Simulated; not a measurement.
# W(100) film, 4 layers, adrow: surface scattering, part 2 of 2

Aim: how much of the in-plane current does the surface defect in W(100) film, 4 layers, adrow reflect?

unnamed code; plane-wave DFT, PBE, PAW files; relaxation of the atoms about the surface defect; PAW set soft_1 (the session's first sound run).

So far. Step 2 (Relaxing about the defect): The largest force component on a free atom ends at 0.017 eV/Å, under the tolerance of 0.03, after 6 steps.

### 3. Transmission along the film

The film far from the defect is the lead. The first vector holds vacuum and takes one k-point. Energies from -0.05 to 0.05 eV in steps of 0.05 eV are too few for the program's thermal sum, so it prints no conductance; for a metal the transmission near the Fermi level serves, at a fraction of the cost.

This step: plane-wave DFT, PBE, PAW files; ballistic transport by layer matching (Landauer), zero bias; PAW set soft_1.

Input file input.yaml:

```yaml
crystal:
  lattice:
    - [17.3296, 0.0, 0.0]
    - [0.0, 3.1648, 0.0]
    - [0.0, 0.0, 37.9776]
  atoms:
    - { symbol: W, position: [0.2596713138, 0.0, 0.0] }
    - { symbol: W, position: [0.3509832887, 0.5, 0.0416666667] }
    - { symbol: W, position: [0.4422952636, 0.0, 0.0] }
    - { symbol: W, position: [0.5336072385, 0.5, 0.0416666667] }
    - { symbol: W, position: [0.2596713138, 0.0, 0.0833333333] }
    - { symbol: W, position: [0.3509832887, 0.5, 0.125] }
    - { symbol: W, position: [0.4422952636, 0.0, 0.0833333333] }
    - { symbol: W, position: [0.5336072385, 0.5, 0.125] }
    - { symbol: W, position: [0.2596713138, 0.0, 0.1666666667] }
    - { symbol: W, position: [0.3509832887, 0.5, 0.2083333333] }
    - { symbol: W, position: [0.4422952636, 0.0, 0.1666666667] }
    - { symbol: W, position: [0.5336072385, 0.5, 0.2083333333] }
    - { symbol: W, position: [0.2596713138, 0.0, 0.25] }
    - { symbol: W, position: [0.3509832887, 0.5, 0.2916666667] }
    - { symbol: W, position: [0.4422952636, 0.0, 0.25] }
    - { symbol: W, position: [0.5336072385, 0.5, 0.2916666667] }
    - { symbol: W, position: [0.2596713138, 0.0, 0.3333333333] }
    - { symbol: W, position: [0.3509832887, 0.5, 0.375] }
    - { symbol: W, position: [0.4494730516, 0.0, 0.3328308321] }
    - { symbol: W, position: [0.527956234, 0.5, 0.3751317842] }
    - { symbol: W, position: [0.2596713138, 0.0, 0.4166666667] }
    - { symbol: W, position: [0.3509832887, 0.5, 0.4583333333] }
    - { symbol: W, position: [0.4465850764, 0.0, 0.4162788147] }
    - { symbol: W, position: [0.5356652048, 0.5, 0.4589934194] }
    - { symbol: W, position: [0.2596713138, 0.0, 0.5] }
    - { symbol: W, position: [0.3509832887, 0.5, 0.5416666667] }
    - { symbol: W, position: [0.4431354321, 0.0, 0.5] }
    - { symbol: W, position: [0.5356652048, 0.5, 0.5410065806] }
    - { symbol: W, position: [0.2596713138, 0.0, 0.5833333333] }
    - { symbol: W, position: [0.3509832887, 0.5, 0.625] }
    - { symbol: W, position: [0.4465850764, 0.0, 0.5837211853] }
    - { symbol: W, position: [0.527956234, 0.5, 0.6248682158] }
    - { symbol: W, position: [0.2596713138, 0.0, 0.6666666667] }
    - { symbol: W, position: [0.3509832887, 0.5, 0.7083333333] }
    - { symbol: W, position: [0.4494730516, 0.0, 0.6671691679] }
    - { symbol: W, position: [0.5336072385, 0.5, 0.7083333333] }
    - { symbol: W, position: [0.2596713138, 0.0, 0.75] }
    - { symbol: W, position: [0.3509832887, 0.5, 0.7916666667] }
    - { symbol: W, position: [0.4422952636, 0.0, 0.75] }
    - { symbol: W, position: [0.5336072385, 0.5, 0.7916666667] }
    - { symbol: W, position: [0.2596713138, 0.0, 0.8333333333] }
    - { symbol: W, position: [0.3509832887, 0.5, 0.875] }
    - { symbol: W, position: [0.4422952636, 0.0, 0.8333333333] }
    - { symbol: W, position: [0.5336072385, 0.5, 0.875] }
    - { symbol: W, position: [0.2596713138, 0.0, 0.9166666667] }
    - { symbol: W, position: [0.3509832887, 0.5, 0.9583333333] }
    - { symbol: W, position: [0.4422952636, 0.0, 0.9166666667] }
    - { symbol: W, position: [0.5336072385, 0.5, 0.9583333333] }
    - { symbol: W, position: [0.6141653089, 0.0, 0.5] }
kpoints:
  mp_grid: { grid: [1, 10, 1] }
hamiltonian:
  xc: pbe
  pseudopotentials: { kind: paw, paw: { folder: soft_1 } }
scf:
  occupations: { method: fermi_dirac, width: 0.1 }
output:
  transmission: { leads: [[0, 4]], kmesh: [1, 20], e_range: [-0.05, 0.05], de: 0.05 }
  write_potential: true
  write_density: true
  volumetric_format: npy
  elf: true
```

On the command line:

```console
> dft run input.yaml --threads 8 --pin off --max-ram 15360MiB --backend cpu --events-out ev --progress --plain --runs-dir out
```

Numbers of over 12 decimals in the logs are rounded to 6 here.

Log:

```text
[...]
Crystal: 49 atoms, lattice volume = 2082.871 Å³
Basis set: ecut = 420 eV, 40777 PW (Γ)
Bands: 412, of which v1, the nominal top of the filled ones, is band 343 counted from 1 (342 counted from 0)
Symmetry: 4 space group operations
[...]
k-points: 6 of 10
[...]
SCF iter   1: F=—  HF=-508888.608378 eV  |F-HF|=—  |Δ(HF+E_count)|=         —  Δρ=5.07e-2  dr2=3.41e2  ethr=3.10e-3  ⟨swp⟩=9.2  Hψ=11499  notcnv=0
[...]
SCF iter  12: F=-508847.516569 eV  HF=-508847.516569 eV  |F-HF|=5.82e-10  |Δ(HF+E_count)|=   1.16e-7  Δρ=9.03e-7  dr2=4.10e-8  ethr=1.46e-11  ⟨swp⟩=16.8  Hψ=9351  notcnv=0
SCF 1 converged in 12 iterations: F = -508847.516569 eV  dr2 = 4.10e-8
[...]
transmission: 65 of 627 steps passed
transmission: 140 of 627 steps passed
[...]
transmission: 627 of 627 steps passed
WARN: The output density's exchange-correlation potential varies sharply where the density is thin. Do not read a vacuum level from v_tot or v_xc, or from such a field of the output density. On a cell that repeats whose density bears no net charge and no dipole along the vacuum's axis use v_es (v_loc + v_h of the components); under efield.dipole_correction with no amplitude use v_es + v_field, which holds any externa [...]
SCF converged after 12 iterations
Free energy (F): -508847.516569 eV
[...]
Internal energy: -508845.320728 eV  (E = F + TS)
E sigma→0 (E₀):  -508846.418649 eV
Entropy (-TS):   -2.195842 eV (-44.813 meV/atom)
Fermi energy:    5.833371 eV
[...]
--- Band table (eV; the first three rows and the last of 6) ---
  k-point 0: bands = [... 339 lower, 5.6619, 5.6695, 5.6950, 5.7131, 5.7491, 5.7775, 5.7967, 5.7994, ... 65 higher]
  k-point 1: bands = [... 339 lower, 5.5987, 5.6216, 5.6238, 5.6471, 5.6657, 5.6744, 5.6802, 5.6924, ... 65 higher]
  k-point 2: bands = [... 339 lower, 5.6728, 5.6764, 5.6969, 5.6982, 5.7273, 5.7315, 5.7698, 5.8117, ... 65 higher]
  k-point 5: bands = [... 339 lower, 6.1412, 6.1577, 6.1588, 6.1767, 6.2089, 6.2145, 6.3086, 6.3508, ... 65 higher]
--- Transmission ---
  basis      : 483 plane waves across, 57 finite elements along
  points     : 11, standing for a mesh of 1 x 20
  energies   : 3 from -0.050000 to 0.050000 eV about the Fermi level, 0.050000 eV apart; the leads are filled to 0.000000 eV, and channels, transmission and decay are at 0.000000 eV
  crystal 0  : W4, at the sites [0, 4], period 3.1648 Å, over 23.74 Å; its Hamiltonian steps by up to 0.9 meV
    offset         : up to 0.0000 Å between an atom of the period and one for which it stands
    channels       : 4.400000e0 a spin
    conductance    : none, the energies end too early or step too widely for 300 K: set another output.transmission.e_range or a lower de, or, where they end at an eighth of basis.ecutwfc, a higher one
  junction   : crystal 0 to crystal 0, 0.09 to 34.91 Å
    transmission   : 2.351712e0 a spin
[...]
```

Wall time 9.3 min (8 threads of Intel Xeon at 2.70GHz, shared host); peak memory 13 GiB.

The column dr2 measures how far the density is from self-consistency, as an energy; F and HF (Harris–Foulkes) agree once it is small.

Numbers from this step:

```
free energy                                    : -508847.5166 eV
energy at zero smearing                        : -508846.4186 eV
Fermi energy                                   : 5.833 eV
cell area                                      : 54.84 Å²
transmission per spin nearest the Fermi level  : 2.352
open channels per spin nearest the Fermi level : 4.4
step of the lead's potential                   : 0.9 meV
```

Per spin. Table of transmission, zone mean by energy, zero at the Fermi level:

| energy (eV) | transmission, zone mean |
| --- | --- |
| -0.0500 | 2.22 |
| 0.0000 | 2.35 |
| 0.0500 | 2.17 |

Per spin. The open channels, zone mean, lead by energy, zero at the Fermi level:

| energy (eV) | open channels, zone mean, lead |
| --- | --- |
| -0.0500 | 4.3 |
| 0.0000 | 4.4 |
| 0.0500 | 4.1 |

Valence density in the ca plane at fractional y = 0.000, with atoms of W within 0.2 Å of it. It is the smooth field of the valence electrons, not physical close to the nuclei.

Ten steps, logarithmic in the rise over the least value, from '0' (0.0 e/Å³) to '9' (5.4 e/Å³), each cell a mean:
```
00000000000000000000000000000000000000000000
00000000000000000000000000000000000000000000
00000000000000000000000000000000000000000000
00000000000000000000000000000000000000000000
00000000000000000000000000000000000000000000
00000000000000000000000000000000000000000000
00000000000000000000000000000000000000000000
00000000000000000000000000000000000000000000
00000000000000000000000000000000000000000000
11111111111111111111111111111111111111111111
22222332222233332222233322222233322222333222
44444344455443333444333334444333334444333344
99864445899854346898643457998543468987433478
99974346899853347999743458999643479998533589
66543334555443345676543345665443446765433456
33333333333333333434333333443333334443333334
77654344677643345777543446776443456775433457
99974346999853357999743459999643479998533589
88753235788743236888632347887532358886423468
22221111222211112232211112222111122222111122
00000000000000000000000000000000000000000000
00000000000000000000000000000000000000000000
00000000000000000000000000000000000000000000
00000000000000000000000000000000000000000000
```
Columns run along c (16.0 Å, from fractional 0.58 to 1.00 of the cell), rows up along a (17.3 Å). Atoms in or near the plane, at fractional coordinates: W at (0.58, 0.26), W at (0.58, 0.45), W at (0.67, 0.26), W at (0.67, 0.45), W at (0.75, 0.26), W at (0.75, 0.44), W at (0.83, 0.26), W at (0.83, 0.44), W at (0.92, 0.26), W at (0.92, 0.44).

ELF in the ca plane at fractional y = 0.000, with atoms of W within 0.2 Å of it. It is the smooth field of the valence electrons, not physical close to the nuclei.

Ten even steps from '0' (0.00) to '9' (0.63), each cell a mean:
```
00000000000000000000000000000000000000000000
00000000000000000000000000000000000000000000
00000000000000000000000000000000000000000000
00000000000000000000000000000000000000000000
00000000000000000000000000000000000000000000
00000000000000000000000000000000000000000000
00000000000000000000000000000000000000000000
00000001111111111111111111111111111111111111
11111222233333333333333333333333333333333333
33333444455555544444455544444455544444455444
66666566666776566666666666666666666666666666
43467776433577776434677775335677764346777764
97854644888835645878546547888456458886355468
86953534977934537949735439669435369588254388
44456765444457764555467754555567645554577545
55676667655676677545766676556766676557766765
66556765566556655666556655665566656665566556
75963635956944538849735449659546379479355497
88853534888734535888535437888445358886354369
11223442211234432111234422112244321112344321
11112221111122221111122211111122211111222211
00000100000000000000000000000000000000000000
00000000000000000000000000000000000000000000
00000000000000000000000000000000000000000000
```
Columns run along c (16.0 Å, from fractional 0.58 to 1.00 of the cell), rows up along a (17.3 Å). Atoms in or near the plane, at fractional coordinates: W at (0.58, 0.26), W at (0.58, 0.45), W at (0.67, 0.26), W at (0.67, 0.45), W at (0.75, 0.26), W at (0.75, 0.44), W at (0.83, 0.26), W at (0.83, 0.44), W at (0.92, 0.26), W at (0.92, 0.44).

Electrostatic potential energy in the ca plane at fractional y = 0.000, with atoms of W within 0.2 Å of it. With pseudopotentials it is smooth inside the atoms' cores, unlike the true potential.

Ten even steps from '0' (-39 eV) to '9' (10 eV), each cell a mean:
```
99999999999999999999999999999999999999999999
99999999999999999999999999999999999999999999
99999999999999999999999999999999999999999999
99999999999999999999999999999999999999999999
99999999999999999999999999999999999999999999
99999999999999999999999999999999999999999999
99999999999999999999999999999999999999999999
99999999999999999999999999999999999999999999
99999999999999999999999999999999999999999999
99999999999999999999999999999999999999999999
99999999999999999999999999999999999999999999
77889998877899998888999998888999998888999988
00158985100268984101489873112689852014799731
00037985100158872000279850000489730001688610
55689998756789987545789986446899875447899864
99999999999999999989999999889999999899999999
33479997533589986434789985335799874346899863
00037984000058972000279850000489730001688610
11268986311379985212589873113689852114799741
88899999888899998888999998888999998888999988
99999999999999999999999999999999999999999999
99999999999999999999999999999999999999999999
99999999999999999999999999999999999999999999
99999999999999999999999999999999999999999999
```
Columns run along c (16.0 Å, from fractional 0.58 to 1.00 of the cell; values clipped at the 3rd and 97th percentile), rows up along a (17.3 Å). Atoms in or near the plane, at fractional coordinates: W at (0.58, 0.26), W at (0.58, 0.45), W at (0.67, 0.26), W at (0.67, 0.45), W at (0.75, 0.26), W at (0.75, 0.44), W at (0.83, 0.26), W at (0.83, 0.44), W at (0.92, 0.26), W at (0.92, 0.44).

Over the solved energies the transmission per spin lies between 2.17 and 2.35, out of 4.27 channels of the lead on average (up to 4.4).

### 4. Share that passes

This step: plane-wave DFT, PBE, PAW files; ballistic transport by layer matching (Landauer), zero bias; share of the film's channels that pass the defect (the area holds the vacuum); PAW set soft_1.

Numbers from this step:

```
T over the leads' mean channel count : 0.5271
```

Averaged over the energies near the Fermi level, 52.7 % of the channels pass.

### 5. Results

```yaml
share_of_the_film_s_channels_that_pass: 0.527
```

**Reading.** 53 % of the film's channels pass the defect. The film is 4 layers thick, so the defect disturbs a good part of its section. It runs straight across the current without end, so the wavevector along it is kept. Only atoms near the defect are relaxed, while the rest of the face keeps bulk spacings, so part of the reflection may come from that relaxed patch. Spin-orbit coupling is left out, which matters for W.

[Logs are printed without paths, hosts, clocks, repeated set-up lines and the standing remarks that a program may print on its own settings, such as how far it seeks lower states.]

[Hosts, paths, dates, database ids (printed as entryN), source tags and the programs' standing remarks are cut or masked in the printed files.]
